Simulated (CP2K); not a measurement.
# Core excitations of 2-formylthiophene, part 2 of 3

Aim: the absorption lines of gas-phase 2-formylthiophene (C K edge), atom by atom, and how they depend on functional, basis and the core-level correction.

CP2K 2026.2; core excitations of 2-formylthiophene by linear-response TDDFT with core-valence separation.

So far. Step 2 (Relaxing the start structure): The optimisation converged. Bond lengths (Å): O1–C2 1.231, C2–C3 1.455, C3–C4 1.390, C3–S7 1.733, C4–C5 1.413, C5–C6 1.383, C6–S7 1.712, C–H 1.087 to 1.118.

## Step 4: GW2X correction, C K edge

Level of this step: core excitations by linear-response TDDFT with core-valence separation, all-electron GAPW, PBEh(45%), GW2X correction of the core level (CP2K).

Changed: GW2X switched on. The orbitals of the earlier run with this functional and basis are copied in, so most of the SCF is skipped.

Contents of run.inp:

```
&GLOBAL
  PROJECT mol
  RUN_TYPE ENERGY
  PRINT_LEVEL LOW
  PREFERRED_DIAG_LIBRARY SCALAPACK
&END GLOBAL
&FORCE_EVAL
  &DFT
    BASIS_SET_FILE_NAME EMSL_BASIS_SETS
    POTENTIAL_FILE_NAME POTENTIAL
    AUTO_BASIS RI_XAS MEDIUM
    CHARGE 0
    &MGRID
      CUTOFF 300
      REL_CUTOFF 50
      NGRIDS 5
    &END MGRID
    &QS
      METHOD GAPW
    &END QS
    &POISSON
      PERIODIC NONE
      PSOLVER WAVELET
    &END POISSON
    &SCF
      SCF_GUESS RESTART
      EPS_SCF 1.0E-07
      MAX_SCF 60
    &END SCF
    &XC
      &XC_FUNCTIONAL
        &HYB_GGA_XC_PBEH
          _BETA 0.45
        &END HYB_GGA_XC_PBEH
      &END XC_FUNCTIONAL
      &HF
        FRACTION 0.45
        &MEMORY
          MAX_MEMORY 4800
        &END MEMORY
      &END HF
    &END XC
    &XAS_TDP
      &DONOR_STATES
        DEFINE_EXCITED BY_INDEX
        ATOM_LIST 2 3 4 5 6
        STATE_TYPES 1s 1s 1s 1s 1s
        N_SEARCH 11
        LOCALIZE
      &END DONOR_STATES
      TAMM_DANCOFF T
      N_EXCITED 30
      GRID C 150 200
      &KERNEL
        RI_REGION 3
        &XC_FUNCTIONAL
          &HYB_GGA_XC_PBEH
            _BETA 0.45
          &END HYB_GGA_XC_PBEH
        &END XC_FUNCTIONAL
        &EXACT_EXCHANGE
          FRACTION 0.45
        &END EXACT_EXCHANGE
      &END KERNEL
      &GW2X
      &END GW2X
    &END XAS_TDP
    &LOCALIZE
    &END LOCALIZE
  &END DFT
  &SUBSYS
    &CELL
      ABC 14 14 14
      PERIODIC NONE
    &END CELL
    &TOPOLOGY
      &CENTER_COORDINATES
      &END CENTER_COORDINATES
    &END TOPOLOGY
    &COORD
      O     2.868112    1.047159    0.556888
      C     2.150984    0.165534    0.083989
      C     0.696489    0.170204    0.098831
      C    -0.152006   -0.792734   -0.434070
      C    -1.518285   -0.476189   -0.257932
      C    -1.687797    0.725269    0.406032
      S    -0.201052    1.467576    0.816464
      H     2.595412   -0.732291   -0.411750
      H     0.217948   -1.688250   -0.930778
      H    -2.345491   -1.093448   -0.600798
      H    -2.624315    1.207172    0.673124
    &END COORD
    &KIND O
      BASIS_SET aug-cc-pVDZ
      POTENTIAL ALL
    &END KIND
    &KIND C
      BASIS_SET aug-cc-pVDZ
      POTENTIAL ALL
    &END KIND
    &KIND S
      BASIS_SET aug-cc-pVDZ
      POTENTIAL ALL
    &END KIND
    &KIND H
      BASIS_SET aug-cc-pVDZ
      POTENTIAL ALL
    &END KIND
  &END SUBSYS
&END FORCE_EVAL
```

Started as:

```bash
> OMP_NUM_THREADS=2 cp2k.psmp -i run.inp -o run.out
```

Numbers of over 12 decimals in the logs are rounded to 6 here.

Log:

```text
 [... SCF ...]
 Total energy:                                              -665.967038
 [...]
  # Start of calculations for donor state of type 1s for atom   4 of kind C
    The following localized MO(s) have been associated with the donor state(s)
    based on the overlap with the components of a minimal STO basis:
                                             Spin   MO index     overlap(sum)
                                                1          6          0.97503
    The next best overlap for spin 1 is 0.00000 for MO with index    1
    Mulliken population analysis retricted to the associated MO(s) yields:
                                                  Spin  MO index     charge
                                                     1         6      0.973
    - GW2X correction for donor MO with spin  1 and MO index    6:
                             iteration                convergence (eV)
                                     1                       11.093007
                                     2                        2.351791
                                     3                        0.038843
                                     4                        0.000009
      Final GW2X shift for this donor MO (eV):   5.621325
    Calculations done:
    First singlet XAS excitation energy (eV):                286.641314
    Ionization potentials for XPS (GW2X):                    292.620838
  # Start of calculations for donor state of type 1s for atom   5 of kind C
    The following localized MO(s) have been associated with the donor state(s)
    based on the overlap with the components of a minimal STO basis:
                                             Spin   MO index     overlap(sum)
                                                1          7          0.98027
    The next best overlap for spin 1 is 0.00000 for MO with index    1
    Mulliken population analysis retricted to the associated MO(s) yields:
                                                  Spin  MO index     charge
                                                     1         7      0.979
    - GW2X correction for donor MO with spin  1 and MO index    7:
                             iteration                convergence (eV)
[...]
Final GW2X shift for this donor MO (eV):   5.656263
    Calculations done:
    First singlet XAS excitation energy (eV):                287.443513
    Ionization potentials for XPS (GW2X):                    292.384457
  # Computing the RI 3-center Exchange integrals for batch    2(/   3) of 1 atoms of kind: C
  # Start of calculations for donor state of type 1s for atom   6 of kind C
    The following localized MO(s) have been associated with the donor state(s)
    based on the overlap with the components of a minimal STO basis:
                                             Spin   MO index     overlap(sum)
[...]
The next best overlap for spin 1 is 0.00000 for MO with index    1
    Mulliken population analysis retricted to the associated MO(s) yields:
                                                  Spin  MO index     charge
[...]
- GW2X correction for donor MO with spin  1 and MO index    4:
                             iteration                convergence (eV)
[...]
Final GW2X shift for this donor MO (eV):   5.113073
    Calculations done:
    First singlet XAS excitation energy (eV):                286.540045
    Ionization potentials for XPS (GW2X):                    292.635965
  # Computing the RI 3-center Exchange integrals for batch    3(/   3) of 2 atoms of kind: C
  # Start of calculations for donor state of type 1s for atom   2 of kind C
    The following localized MO(s) have been associated with the donor state(s)
    based on the overlap with the components of a minimal STO basis:
                                             Spin   MO index     overlap(sum)
[...]
The next best overlap for spin 1 is 0.00000 for MO with index    1
    Mulliken population analysis retricted to the associated MO(s) yields:
                                                  Spin  MO index     charge
[...]
- GW2X correction for donor MO with spin  1 and MO index    3:
                             iteration                convergence (eV)
[...]
Final GW2X shift for this donor MO (eV):   6.485189
    Calculations done:
    First singlet XAS excitation energy (eV):                288.140193
    Ionization potentials for XPS (GW2X):                    295.233566
  # Start of calculations for donor state of type 1s for atom   3 of kind C
    The following localized MO(s) have been associated with the donor state(s)
    based on the overlap with the components of a minimal STO basis:
                                             Spin   MO index     overlap(sum)
                                                1          5          0.98251
    The next best overlap for spin 1 is 0.00000 for MO with index    1
    Mulliken population analysis retricted to the associated MO(s) yields:
                                                  Spin  MO index     charge
                                                     1         5      0.981
    - GW2X correction for donor MO with spin  1 and MO index    5:
                             iteration                convergence (eV)
[...]
3                        0.044785
                                     4                        0.000012
      Final GW2X shift for this donor MO (eV):   4.975483
    Calculations done:
    First singlet XAS excitation energy (eV):                286.602685
    Ionization potentials for XPS (GW2X):                    292.272452
  !===========================================================================!
  !     End of TDDFPT driven X-rays absorption spectroscopy calculations      !
  !===========================================================================!
 ENERGY| Total FORCE_EVAL ( QS ) energy [hartree]           -664.052719
```

Elapsed: 54 s, on 2 threads of Arm Neoverse V1, shared host; peak memory 2.5 GiB.

The closing ENERGY line (-664.053 Ha) differs from the SCF total energy (-665.967 Ha); it is printed after the GW2X step and isn't used here.

Against PBEh(45%) in aug-cc-pVDZ, the leading lines move by +6.49 eV (C2, to 288.14), +4.97 eV (C3, to 286.60), +5.62 eV (C4, to 286.64), +5.65 eV (C5, to 287.44) and +5.11 eV (C6, to 286.54).

| atom | GW2X shift (eV) | core ionisation energy (eV) | leading line (eV) | term value (eV) |
| --- | --- | --- | --- | --- |
| C2 | 6.49 | 295.23 | 288.14 | 7.09 |
| C3 | 4.98 | 292.27 | 286.60 | 5.67 |
| C4 | 5.62 | 292.62 | 286.64 | 5.98 |
| C5 | 5.66 | 292.38 | 287.44 | 4.94 |
| C6 | 5.11 | 292.64 | 286.54 | 6.10 |

## Step 5: Another basis, C K edge

Changed: basis from aug-cc-pVDZ to 6-311G**.

Contents of run.inp:

```
&GLOBAL
  PROJECT mol
  RUN_TYPE ENERGY
  PRINT_LEVEL LOW
  PREFERRED_DIAG_LIBRARY SCALAPACK
&END GLOBAL
&FORCE_EVAL
  &DFT
    BASIS_SET_FILE_NAME EMSL_BASIS_SETS
    POTENTIAL_FILE_NAME POTENTIAL
    AUTO_BASIS RI_XAS MEDIUM
    CHARGE 0
    &MGRID
      CUTOFF 300
      REL_CUTOFF 50
      NGRIDS 5
    &END MGRID
    &QS
      METHOD GAPW
    &END QS
    &POISSON
      PERIODIC NONE
      PSOLVER WAVELET
    &END POISSON
    &SCF
      SCF_GUESS ATOMIC
      EPS_SCF 1.0E-07
      MAX_SCF 60
    &END SCF
    &XC
      &XC_FUNCTIONAL
        &HYB_GGA_XC_PBEH
          _BETA 0.45
        &END HYB_GGA_XC_PBEH
      &END XC_FUNCTIONAL
      &HF
        FRACTION 0.45
        &MEMORY
          MAX_MEMORY 4800
        &END MEMORY
      &END HF
    &END XC
    &XAS_TDP
      &DONOR_STATES
        DEFINE_EXCITED BY_INDEX
        ATOM_LIST 2 3 4 5 6
        STATE_TYPES 1s 1s 1s 1s 1s
        N_SEARCH 11
        LOCALIZE
      &END DONOR_STATES
      TAMM_DANCOFF T
      N_EXCITED 30
      GRID C 150 200
      &KERNEL
        RI_REGION 3
        &XC_FUNCTIONAL
          &HYB_GGA_XC_PBEH
            _BETA 0.45
          &END HYB_GGA_XC_PBEH
        &END XC_FUNCTIONAL
        &EXACT_EXCHANGE
          FRACTION 0.45
        &END EXACT_EXCHANGE
      &END KERNEL
    &END XAS_TDP
    &LOCALIZE
    &END LOCALIZE
  &END DFT
  &SUBSYS
    &CELL
      ABC 14 14 14
      PERIODIC NONE
    &END CELL
    &TOPOLOGY
      &CENTER_COORDINATES
      &END CENTER_COORDINATES
    &END TOPOLOGY
    &COORD
      O     2.868112    1.047159    0.556888
      C     2.150984    0.165534    0.083989
      C     0.696489    0.170204    0.098831
      C    -0.152006   -0.792734   -0.434070
      C    -1.518285   -0.476189   -0.257932
      C    -1.687797    0.725269    0.406032
      S    -0.201052    1.467576    0.816464
      H     2.595412   -0.732291   -0.411750
      H     0.217948   -1.688250   -0.930778
      H    -2.345491   -1.093448   -0.600798
      H    -2.624315    1.207172    0.673124
    &END COORD
    &KIND O
      BASIS_SET 6-311G**
      POTENTIAL ALL
    &END KIND
    &KIND C
      BASIS_SET 6-311G**
      POTENTIAL ALL
    &END KIND
    &KIND S
      BASIS_SET 6-311G**
      POTENTIAL ALL
    &END KIND
    &KIND H
      BASIS_SET 6-311G**
      POTENTIAL ALL
    &END KIND
  &END SUBSYS
&END FORCE_EVAL
```

Log:

```text
 [... SCF ...]
 Total energy:                                              -665.992982
 [...]
  # Start of calculations for donor state of type 1s for atom   4 of kind C
    The following localized MO(s) have been associated with the donor state(s)
    based on the overlap with the components of a minimal STO basis:
                                             Spin   MO index     overlap(sum)
                                                1          6          0.99903
[...]
Mulliken population analysis retricted to the associated MO(s) yields:
                                                  Spin  MO index     charge
                                                     1         5      1.000
    Calculations done:
    First singlet XAS excitation energy (eV):                281.399093
  !===========================================================================!
  !     End of TDDFPT driven X-rays absorption spectroscopy calculations      !
  !===========================================================================!
 ENERGY| Total FORCE_EVAL ( QS ) energy [hartree]           -665.992982
```

Run time: 83 s. Hardware: 2 threads; peak memory 1.8 GiB; 2.2 min of CPU time.

Against PBEh(45%) in aug-cc-pVDZ, the leading lines move by -0.23 eV (C2, to 281.42), -0.23 eV (C3, to 281.40), -0.21 eV (C4, to 280.81), -0.25 eV (C5, to 281.54) and -0.26 eV (C6, to 281.17).

| atom | energy (eV) | states | strength, one atom |
| --- | --- | --- | --- |
| C2 (bonded to C, O and H) | 281.42 | 1 | 0.0618 |
|  | 286.21 | 1 | 0.0116 |
|  | 286.83 | 1 | 0.0234 |
|  | 287.57 | 1 | 0.0029 |
| C3 (bonded to 2 C and S) | 281.40 | 1 | 0.0295 |
|  | 284.06 | 1 | 0.0395 |
|  | 284.36 | 1 | 0.0260 |
|  | 285.80 | 1 | 0.0040 |
| C4 (bonded to 2 C and H) | 280.81 | 1 | 0.0475 |
|  | 284.21 | 1 | 0.0093 |
|  | 284.96 | 1 | 0.0161 |
|  | 285.67 | 1 | 0.0115 |
| C5 (bonded to 2 C and H) | 281.54 | 1 | 0.0354 |
|  | 282.68 | 1 | 0.0219 |
|  | 284.88 | 1 | 0.0209 |
|  | 285.18 | 1 | 0.0082 |
| C6 (bonded to C, S and H) | 281.17 | 1 | 0.0521 |
|  | 284.59 | 1 | 0.0323 |
|  | 285.06 | 1 | 0.0044 |
|  | 285.65 | 1 | 0.0258 |

[end of part 2 of 3]

[Banner, clock and machine lines of the logs are left out without a mark of their own.]

[Logs are printed without paths, hosts, clocks, repeated set-up lines and the standing remarks that a program may print on its own settings, such as how far it seeks lower states.]

[Hosts, paths, dates, database ids (printed as entryN), source tags and the programs' standing remarks are cut or masked in the printed files.]
